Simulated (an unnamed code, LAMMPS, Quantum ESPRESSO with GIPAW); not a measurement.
# A simulated 17O 3Q-MAS spectrum of Si5B4Li4O18

The model is a borosilicate glass of 31 atoms, Si5B4Li4O18, relaxed by DFT; shifts by GIPAW (PBE, against liquid water), field gradients by PAW. The triple-quantum MAS spectrum is simulated at 16.4 T (94.7 MHz, spin 5/2), sheared, with both axes in ppm so that δ_F1 = δ_iso − (10/17) δ_QIS and the centre of gravity δ_F2 = δ_iso + δ_QIS.

| ridge | atoms | δ_F1 (ppm) | δ_F2 (ppm) |
| --- | --- | --- | --- |
| 1 | 1 | 103.47 | 63.29 |
| 2 | 1 | 99.03 | 73.17 |
| 3 | 1 | 95.09 | 47.20 |
| 4 | 1 | 93.88 | 52.46 |
| 5 | 1 | 89.62 | 44.61 |
| 6 | 1 | 85.06 | 44.70 |
| 7 | 1 | 79.97 | 38.53 |
| 8 | 1 | 79.84 | 28.22 |
| 9 | 1 | 78.81 | 30.08 |
| 10 | 1 | 65.11 | 13.84 |
| 11 | 1 | 63.82 | 10.56 |
| 12 | 1 | 61.89 | 29.78 |
| 13 | 1 | 61.06 | 20.15 |
| 14 | 1 | 60.41 | 23.96 |
| 15 | 1 | 58.85 | 16.13 |
| 16 | 1 | 53.60 | 12.13 |
| 17 | 1 | 47.40 | 34.55 |
| 18 | 1 | 44.80 | 33.38 |

Q: What are the isotropic shift and the quadrupolar product behind each ridge?

δ_iso = (17 δ_F1 + 10 δ_F2) / 27 and δ_QIS = (17/27)(δ_F2 − δ_F1) = −6000 (P_Q/ν0)² ppm, with P_Q = |C_Q| (1 + η²/3)^½.

```
ridge  δ_iso (ppm)  P_Q (MHz)  surroundings in the model  mean bond (Å)  bridge angle (°)
    1         88.6       6.15             bridging B-O-B          1.437               131
    2         89.5       4.93           non-bridging B-O          1.324                 -
    3         77.4       6.71            bridging B-O-Si          1.522               144
    4         78.5       6.24             bridging B-O-B          1.453               125
    5         72.9       6.51            bridging B-O-Si          1.491               146
    6         70.1       6.16            bridging B-O-Si          1.513               130
    7         64.6       6.24            bridging B-O-Si          1.535               130
    8         60.7       6.97            bridging B-O-Si          1.504               145
    9         60.8       6.77            bridging B-O-Si          1.543               134
   10         46.1       6.95            bridging B-O-Si          1.551               143
   11         44.1       7.08            bridging B-O-Si          1.522               146
   12         50.0       5.50           bridging Si-O-Si          1.669               130
   13         45.9       6.20           bridging Si-O-Si          1.635               148
   14         46.9       5.86           bridging Si-O-Si          1.627               143
   15         43.0       6.34           bridging Si-O-Si          1.658               152
   16         38.2       6.25           bridging Si-O-Si          1.630               145
   17         42.6       3.48          non-bridging Si-O          1.581                 -
   18         40.6       3.28          non-bridging Si-O          1.586                 -
```

The last columns come from the model and can't be read from the spectrum alone. By surroundings the 17O shifts are non-bridging B-O: 89.5; bridging B-O-B: 78.5 to 88.6; bridging B-O-Si: 44.1 to 77.4; bridging Si-O-Si: 38.2 to 50.0; non-bridging Si-O: 40.6 to 42.6 ppm. A cell this small, quenched at 20 K/ps, samples local units but gives no reliable shares of them. In tests on four oxide crystals this set-up gave field gradients 4 to 9 % above those of a second PAW code at oxygen, and 6 % below at Al in corundum. The k mesh (2×2×2, shifted) is coarse and was not converged for this cell. The reference line of 17O has a scatter of 5.0 ppm.

Wall times in the study that this comes from, which may hold more runs than are used here (PBE, Li4Si5B4O18, 31 atoms, k-mesh 2×2×2), on shared hosts:

| program | run | cutoff | hardware | wall time |
| --- | --- | --- | --- | --- |
| unnamed code | SCF and fields at the nuclei | 420 eV | 4 threads of Arm Neoverse V1 | 9.9 s |

Each time is that of one step. Some steps read the files of earlier runs, which need not all be listed here.

[Logs are printed without paths, hosts, clocks, repeated set-up lines and the standing remarks that a program may print on its own settings, such as how far it seeks lower states.]

[Hosts, paths, dates, database ids (printed as entryN), source tags and the programs' standing remarks are cut or masked in the printed files.]

[Where a shifted k mesh is named, it is that of the shielding runs; field gradients and relaxations by the unnamed code can have run on the unshifted mesh.]

[This study's Quantum ESPRESSO runs used a patched development version (8.0dev).]
